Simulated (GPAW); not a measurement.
## Work function of 2H-CrOSe monolayer at several levels

Aim: the work function of both faces of 2H-CrOSe monolayer, and its spread over functionals and bases.

Main program and level: GPAW 26.7.0; GPAW, PAW setups; layer in a repeated cell with vacuum, relaxation of atoms and in-plane cell, in the first sound run; inputs show where later runs differ.

Report form: the programs' logs are mostly left out.

## (1) Starting point

The cell holds 3 atoms: 1 Se, 1 Cr and 1 O. Cell: a = 2.927 Å, b = 2.927 Å, c = 18.738 Å, α = 90.0°, β = 90.0°, γ = 120.0°. Vacuum lies along c.

As a file:

```cif
data_structure
_symmetry_space_group_name_H-M 'P 1'
_symmetry_Int_Tables_number 1
_cell_length_a 2.9268
_cell_length_b 2.9268
_cell_length_c 18.7375
_cell_angle_alpha 90.000
_cell_angle_beta 90.000
_cell_angle_gamma 120.000
_cell_volume 139.00
loop_
_atom_site_label
_atom_site_type_symbol
_atom_site_fract_x
_atom_site_fract_y
_atom_site_fract_z
_atom_site_occupancy
Se1 Se 0.33333 0.66667 0.42695 1
Cr2 Cr 0.00000 0.00000 0.52317 1
O3 O 0.33333 0.66667 0.57305 1
```

## (2) Relaxing the atoms

Forces are removed first; all later runs use this geometry.

File run.py:

```python
import json
import numpy as np
from ase import Atoms
from ase.filters import FrechetCellFilter
from ase.optimize import BFGS
from gpaw import GPAW, PW

slab = Atoms(
    ['Se', 'Cr', 'O'],
    positions=[
        [-0.00000, 1.68978, 8.00000],
        [0.00000, 0.00000, 9.80291],
        [-0.00000, 1.68978, 10.73748]],
    cell=[[2.92678, 0.0, 0.0], [-1.46339, 2.53467, 0.0], [0.0, 0.0, 18.7375]],
    pbc=[True, True, True])

slab.calc = GPAW(mode=PW(600), xc='PBE', kpts={'size': (12, 12, 1), 'gamma': True},
                 occupations={'name': 'fermi-dirac', 'width': 0.05}, nbands='160%',
                 convergence={'density': 1e-05}, maxiter=200,
                 symmetry={'tolerance': 1e-3}, txt='slab.txt')
result = {}
# The in-plane cell is free; stress needs a cell that repeats along all three vectors
path = []
opt = BFGS(FrechetCellFilter(slab, mask=[1, 1, 0, 0, 0, 1]), maxstep=0.2)
opt.attach(lambda: path.append((slab.get_potential_energy(), slab.positions.tolist(), slab.get_forces().tolist())))
result['relaxed'] = bool(opt.run(fmax=0.02, steps=45))
result['path'] = path
result['cell'] = slab.cell.tolist()
print('in-plane lattice', slab.cell.cellpar().round(4)[[0, 1, 5]])
energy = slab.get_potential_energy()
fermi = slab.calc.get_fermi_level()
v = slab.calc.get_electrostatic_potential().mean((0, 1)) - fermi
n = slab.calc.get_pseudo_density().mean((0, 1))
L = slab.cell[2, 2]
z = np.arange(len(v)) * L / len(v)
low, high = slab.positions[:, 2].min(), slab.positions[:, 2].max()
below, above = np.interp([low - 5.8, high + 5.8], z, v)
slopes = [np.interp(x, z, np.gradient(v, z)) for x in (low - 5.8, high + 5.8)]
eps = np.array([[slab.calc.get_eigenvalues(k, s) for k in range(len(slab.calc.get_ibz_k_points()))]
                for s in range(slab.calc.get_number_of_spins())]) - fermi
top, bottom = eps[eps < 0].max(), eps[eps > 0].min()
dipole = slab.get_dipole_moment()[2]
print(f'energy {energy:.4f} eV, Fermi level {fermi:.4f} eV, dipole {dipole:.5f} e A')
print(f'potential 5.8 A off the faces, from the Fermi level: lower {below:.4f} eV, upper {above:.4f} eV')
print(f'slope of the potential there: lower {slopes[0]:.5f}, upper {slopes[1]:.5f} eV/A')
print(f'nearest levels on the mesh: {top:.4f} and {bottom:.4f} eV')
print('magnetic moment', round(slab.get_magnetic_moment(), 3))
result.update(energy=energy, fermi=fermi, dipole=dipole, below=below, above=above, slopes=slopes, edges=[top, bottom],
              z=z.tolist(), v=v.tolist(), n=n.tolist(), positions=slab.positions.tolist(),
              forces=slab.get_forces(apply_constraint=False).tolist(), moments=slab.get_magnetic_moments().tolist())
json.dump(result, open('result.json', 'w'))
```

Started as:

```bash
$ OMP_NUM_THREADS=1 OPENBLAS_NUM_THREADS=1 python run.py
```

Wall time 3.3 min (1 thread of Arm Neoverse V1, shared host); peak memory 0.27 GiB.

This run has no spin polarisation, although Cr can carry a moment.

This step gave:

| Item | Value |
| --- | --- |
| dipole along the normal | -0.1467 e·Å |
| levels nearest the Fermi level on the mesh | -0.04279, 0.03942 eV from the Fermi level |

Electrostatic potential energy of an electron (without an applied field's), less the Fermi level, planar mean against z:

z (Å), electrostatic potential energy of an electron (without an applied field's), less the Fermi level, planar mean (eV) and a bar from the least value:
```
      0.0        5.2 #############################
      0.5        5.2 #############################
      1.0        5.1 #############################
      1.5        5.0 #############################
      2.0        4.9 #############################
      2.5        4.8 #############################
      3.0        4.7 #############################
      3.5        4.6 ############################
      4.0        4.5 ############################
      4.5        4.4 ############################
      5.0        4.3 ############################
      5.5        4.2 ############################
      6.0        4.0 ############################
      6.5        3.3 ###########################
      7.0        0.7 #########################
      7.5       -9.6 ################
      8.0      -28.3 
      8.5      -12.4 ##############
      9.0       -5.5 ####################
      9.5      -14.8 ############
     10.0      -15.1 ###########
     10.5       -9.9 ################
     11.0       -4.8 ####################
     11.5        4.8 #############################
     12.0        6.3 ##############################
     12.5        6.4 ##############################
     13.0        6.3 ##############################
     13.5        6.2 ##############################
     14.0        6.2 ##############################
     14.5        6.1 ##############################
     15.0        6.0 ##############################
     15.5        5.9 ##############################
     16.0        5.8 #############################
     16.5        5.7 #############################
     17.0        5.6 #############################
     17.5        5.5 #############################
     18.0        5.4 #############################
     18.5        5.3 #############################
```

The pseudo valence density, planar mean by z:

```tsv
z (Å)	pseudo valence density, planar mean (e/Å³)
0.00	0
0.52	0
1.04	0
1.56	0
2.08	0
2.43	0
2.95	1.2e-6
3.47	2.6e-6
3.99	1.6e-5
4.51	7.6e-5
5.03	3.8e-4
5.55	0.00189
6.07	0.00948
6.59	0.0473
6.94	0.130
7.46	0.425
7.98	0.255
8.50	0.547
9.02	0.402
9.54	0.556
10.06	0.613
10.58	0.954
11.10	0.603
11.62	0.0907
11.97	0.0231
12.49	0.00323
13.01	4.9e-4
13.53	8.1e-5
14.05	1.4e-5
14.57	3.2e-6
15.09	0
15.61	0
16.14	0
16.48	0
17.00	0
17.52	0
18.04	0
18.56	0
```

The relaxation lowered the energy of the cell by 0.0343 eV (energies extrapolated to zero smearing; the optimiser's log prints free energies). The largest force left on a free atom is 0.019 eV/Å.

## (3) Plane waves, PBE

With the geometry fixed, the planar mean of the potential gives the vacuum level on each side.

This step: GPAW, PAW setups; slab in vacuum (GPAW 26.7.0).

run.py: that of step 2 with these lines changed.

```diff
@@ -3,4 +3,2 @@
 from ase import Atoms
-from ase.filters import FrechetCellFilter
-from ase.optimize import BFGS
 from gpaw import GPAW, PW
@@ -10,21 +8,14 @@
     positions=[
-        [-0.00000, 1.68978, 8.00000],
-        [0.00000, 0.00000, 9.80291],
-        [-0.00000, 1.68978, 10.73748]],
-    cell=[[2.92678, 0.0, 0.0], [-1.46339, 2.53467, 0.0], [0.0, 0.0, 18.7375]],
-    pbc=[True, True, True])
+        [-0.00000, 1.68667, 8.00000],
+        [-0.00000, 0.00000, 9.72979],
+        [-0.00000, 1.68667, 10.73150]],
+    cell=[[2.9214, 0.0, 0.0], [-1.4607, 2.53001, 0.0], [0.0, 0.0, 18.7315]],
+    pbc=[True, True, False])
 
-slab.calc = GPAW(mode=PW(600), xc='PBE', kpts={'size': (12, 12, 1), 'gamma': True},
+slab.calc = GPAW(mode=PW(500), xc='PBE', kpts={'size': (12, 12, 1), 'gamma': True},
                  occupations={'name': 'fermi-dirac', 'width': 0.05}, nbands='160%',
                  convergence={'density': 1e-05}, maxiter=200,
+                 poissonsolver={'dipolelayer': 'xy'},
                  symmetry={'tolerance': 1e-3}, txt='slab.txt')
 result = {}
-# The in-plane cell is free; stress needs a cell that repeats along all three vectors
-path = []
-opt = BFGS(FrechetCellFilter(slab, mask=[1, 1, 0, 0, 0, 1]), maxstep=0.2)
-opt.attach(lambda: path.append((slab.get_potential_energy(), slab.positions.tolist(), slab.get_forces().tolist())))
-result['relaxed'] = bool(opt.run(fmax=0.02, steps=45))
-result['path'] = path
-result['cell'] = slab.cell.tolist()
-print('in-plane lattice', slab.cell.cellpar().round(4)[[0, 1, 5]])
 energy = slab.get_potential_energy()
```

The job ended after 24 s (1 thread; peak memory 0.19 GiB).

Numbers from this step:

```
dipole along the normal                    : -0.1109 e·Å
levels nearest the Fermi level on the mesh : -0.04455, 0.03733 eV from the Fermi level
upper work function                        : 6.661 eV
lower work function                        : 3.940 eV
```

The electrostatic potential energy of an electron (without an applied field's), less the Fermi level, planar mean by z:

```tsv
z (Å)	electrostatic potential energy of an electron (without an applied field's), less the Fermi level, planar mean (eV)
0.0	5.30
0.5	3.94
1.0	3.94
1.5	3.94
2.0	3.94
2.5	3.94
3.0	3.94
3.5	3.94
4.0	3.94
4.5	3.94
5.0	3.93
5.5	3.90
6.0	3.77
6.5	3.18
7.0	0.439
7.5	-10.6
8.0	-28.3
8.5	-11.5
9.0	-5.63
9.5	-15.4
10.0	-14.5
10.5	-10.3
11.0	-3.90
11.5	5.06
12.0	6.42
12.5	6.62
13.0	6.65
13.5	6.66
14.0	6.66
14.5	6.66
15.0	6.66
15.5	6.66
16.0	6.66
16.5	6.66
17.0	6.66
17.5	6.66
18.0	6.66
18.5	6.17
```

The pseudo valence density, planar mean oscillates, so the rows of the table below give means over windows of 1 Å about each position, cut where the curve ends. Its maxima inside the range that stand out by 2 % of the span (Å: e/Å³): 7.6: 0.479, 8.4: 0.549, 9.7: 0.659, 10.7: 1.01. Its minima: 8.0: 0.256, 9.0: 0.403, 10.1: 0.618.

Pseudo valence density, planar mean against z; means over each step:

```tsv
z (Å)	pseudo valence density, planar mean (e/Å³)
4	3.1e-5
5	6.2e-4
6	0.0126
7	0.201
8	0.409
9	0.456
10	0.669
11	0.651
12	0.0356
13	8.0e-4
14	2.3e-5
```

The potential is flat to 4.8e-4 eV/Å where it is read, so the vacuum is wide enough.

## (4) Self-consistent run: xc = "LDA"

The same geometry under LDA, to see how far the functional moves the levels against the vacuum.

run.py: that of step 3 with these lines changed.

```diff
@@ -14,3 +14,3 @@
 
-slab.calc = GPAW(mode=PW(500), xc='PBE', kpts={'size': (12, 12, 1), 'gamma': True},
+slab.calc = GPAW(mode=PW(500), xc='LDA', kpts={'size': (12, 12, 1), 'gamma': True},
                  occupations={'name': 'fermi-dirac', 'width': 0.05}, nbands='160%',
```

It took 30 s on 1 thread; peak memory 0.18 GiB.

This step gave:

```yaml
dipole_along_the_normal: -0.1135 e·Å
levels_nearest_the_fermi_level_on_the_mesh: -0.04617, 0.03510 eV from the Fermi level
upper_work_function: 7.008 eV
lower_work_function: 4.225 eV
```

Table of electrostatic potential energy of an electron (without an applied field's), less the Fermi level, planar mean by z:

```tsv
z (Å)	electrostatic potential energy of an electron (without an applied field's), less the Fermi level, planar mean (eV)
0	5.62
1	4.23
2	4.23
3	4.23
4	4.22
5	4.22
6	4.06
7	0.708
8	-28.0
9	-5.29
10	-14.2
11	-3.60
12	6.77
13	7.00
14	7.01
15	7.01
16	7.01
17	7.01
18	7.01
```

The pseudo valence density, planar mean oscillates, so the rows of the table below give means over windows of 1 Å about each position, cut where the curve ends. Its maxima inside the range that stand out by 2 % of the span (Å: e/Å³): 7.6: 0.481, 8.4: 0.550, 9.7: 0.658, 10.7: 1.01. Its minima: 8.0: 0.255, 9.0: 0.403, 10.1: 0.620.

Table of pseudo valence density, planar mean by z; means over each step:

z (Å), pseudo valence density, planar mean (e/Å³) and a bar:
```
        4       0.00 
        5       0.00 
        6       0.01 #
        7       0.20 #########
        8       0.41 ##################
        9       0.46 ####################
       10       0.67 ##############################
       11       0.65 #############################
       12       0.04 ##
       13       0.00 
       14       0.00
```

Force by atom:

```tsv
atom	x (eV/Å)	y (eV/Å)	z (eV/Å)	size
Se1	0.00	0.00	0.72	0.72
Cr2	0.00	0.00	0.30	0.30
O3	0.00	0.00	-1.06	1.06
```

The upper face's work function is 7.008 eV, against 6.661 eV in the first plane-wave PBE run at this geometry.

## (5) OptPBE vdW: xc = "optPBE-vdW"

The same geometry under optPBE-vdW, to see how far the functional moves the levels against the vacuum (the van der Waals functionals take revPBE setups).

run.py: that of step 4 with these lines changed.

```diff
@@ -14,3 +14,3 @@
 
-slab.calc = GPAW(mode=PW(500), xc='LDA', kpts={'size': (12, 12, 1), 'gamma': True},
+slab.calc = GPAW(mode=PW(500), xc='optPBE-vdW', kpts={'size': (12, 12, 1), 'gamma': True},
                  occupations={'name': 'fermi-dirac', 'width': 0.05}, nbands='160%',
```

Run time: 32 s. Hardware: 1 thread; peak memory 0.32 GiB.

Numbers from this step:

| Property | Result |
| --- | --- |
| dipole along the normal | -0.1138 e·Å |
| levels nearest the Fermi level on the mesh | -0.04668, 0.03613 eV from the Fermi level |
| upper work function | 6.963 eV |
| lower work function | 4.172 eV |

The upper face's work function is 6.963 eV, against 6.661 eV in the first plane-wave PBE run at this geometry.

## (6) Self-consistent run: xc = "vdW-DF2"

The same geometry under vdW-DF2, to see how far the functional moves the levels against the vacuum (the van der Waals functionals take revPBE setups).

run.py: that of step 5 with these lines changed.

```diff
@@ -14,3 +14,3 @@
 
-slab.calc = GPAW(mode=PW(500), xc='optPBE-vdW', kpts={'size': (12, 12, 1), 'gamma': True},
+slab.calc = GPAW(mode=PW(500), xc='vdW-DF2', kpts={'size': (12, 12, 1), 'gamma': True},
                  occupations={'name': 'fermi-dirac', 'width': 0.05}, nbands='160%',
```

The job ended after 59 s (1 thread; peak memory 0.32 GiB).

Numbers from this step:

```
dipole along the normal                    : -0.1198 e·Å
levels nearest the Fermi level on the mesh : -0.04905, 0.03517 eV from the Fermi level
upper work function                        : 7.245 eV
lower work function                        : 4.306 eV
```

The electrostatic potential energy of an electron (without an applied field's), less the Fermi level, planar mean by z:

```tsv
z (Å)	electrostatic potential energy of an electron (without an applied field's), less the Fermi level, planar mean (eV)
0.0	5.78
0.5	4.31
1.0	4.31
1.5	4.31
2.0	4.31
2.5	4.31
3.0	4.31
3.5	4.30
4.0	4.30
4.5	4.30
5.0	4.29
5.5	4.25
6.0	4.08
6.5	3.40
7.0	0.528
7.5	-10.6
8.0	-28.3
8.5	-11.6
9.0	-5.83
9.5	-15.5
10.0	-14.4
10.5	-10.0
11.0	-3.55
11.5	5.51
12.0	6.96
12.5	7.19
13.0	7.23
13.5	7.24
14.0	7.24
14.5	7.24
15.0	7.24
15.5	7.24
16.0	7.24
16.5	7.24
17.0	7.25
17.5	7.25
18.0	7.25
18.5	6.71
```

The upper face's work function is 7.245 eV, against 6.661 eV in the first plane-wave PBE run at this geometry.

## (7) Self-consistent run: xc = "revPBE"

The same geometry under revPBE, to see how far the functional moves the levels against the vacuum.

run.py: that of step 6 with these lines changed.

```diff
@@ -14,3 +14,3 @@
 
-slab.calc = GPAW(mode=PW(500), xc='vdW-DF2', kpts={'size': (12, 12, 1), 'gamma': True},
+slab.calc = GPAW(mode=PW(500), xc='revPBE', kpts={'size': (12, 12, 1), 'gamma': True},
                  occupations={'name': 'fermi-dirac', 'width': 0.05}, nbands='160%',
```

Elapsed: 23 s, on 1 thread; peak memory 0.19 GiB.

This step gave:

```
dipole along the normal                    : -0.1099 e·Å
levels nearest the Fermi level on the mesh : -0.04391, 0.03795 eV from the Fermi level
upper work function                        : 6.528 eV
lower work function                        : 3.834 eV
```

The upper face's work function is 6.528 eV, against 6.661 eV in the first plane-wave PBE run at this geometry.

## (8) Self-consistent run: xc = "RPBE"

The same geometry under RPBE, to see how far the functional moves the levels against the vacuum.

run.py: that of step 7 with these lines changed.

```diff
@@ -14,3 +14,3 @@
 
-slab.calc = GPAW(mode=PW(500), xc='revPBE', kpts={'size': (12, 12, 1), 'gamma': True},
+slab.calc = GPAW(mode=PW(500), xc='RPBE', kpts={'size': (12, 12, 1), 'gamma': True},
                  occupations={'name': 'fermi-dirac', 'width': 0.05}, nbands='160%',
```

It took 23 s on 1 thread; peak memory 0.19 GiB.

This step gave:

```
levels nearest the Fermi level on the mesh : -0.04342, 0.03844 eV from the Fermi level
upper work function                        : 6.523 eV
lower work function                        : 3.828 eV
```

Electrostatic potential energy of an electron (without an applied field's), less the Fermi level, planar mean against z:

```tsv
z (Å)	electrostatic potential energy of an electron (without an applied field's), less the Fermi level, planar mean (eV)
0	5.18
1	3.83
2	3.83
3	3.83
4	3.83
5	3.82
6	3.65
7	0.345
8	-28.4
9	-5.74
10	-14.6
11	-4.03
12	6.27
13	6.51
14	6.52
15	6.52
16	6.52
17	6.52
18	6.52
```

The upper face's work function is 6.523 eV, against 6.661 eV in the first plane-wave PBE run at this geometry.

## (9) Real-space grid: mode = "fd"

A real-space grid is a second complete basis, so it checks the plane-wave result.

run.py: that of step 8 with these lines changed.

```diff
@@ -3,3 +3,3 @@
 from ase import Atoms
-from gpaw import GPAW, PW
+from gpaw import GPAW
 
@@ -14,3 +14,3 @@
 
-slab.calc = GPAW(mode=PW(500), xc='RPBE', kpts={'size': (12, 12, 1), 'gamma': True},
+slab.calc = GPAW(mode='fd', h=0.18, xc='PBE', kpts={'size': (12, 12, 1), 'gamma': True},
                  occupations={'name': 'fermi-dirac', 'width': 0.05}, nbands='160%',
```

It took 1.9 min on 1 thread; peak memory 0.36 GiB.

Numbers from this step:

| Quantity | Value |
| --- | --- |
| dipole along the normal | -0.1116 e·Å |
| levels nearest the Fermi level on the mesh | -0.04449, 0.03729 eV from the Fermi level |
| upper work function | 6.673 eV |
| lower work function | 3.941 eV |

The upper face's work function is 6.673 eV, against 6.661 eV in the first plane-wave PBE run at this geometry.

(Part 1 of 2 ends here.)

[Logs are printed without paths, hosts, clocks, repeated set-up lines and the standing remarks that a program may print on its own settings, such as how far it seeks lower states.]

[Hosts, paths, dates, database ids (printed as entryN), source tags and the programs' standing remarks are cut or masked in the printed files.]
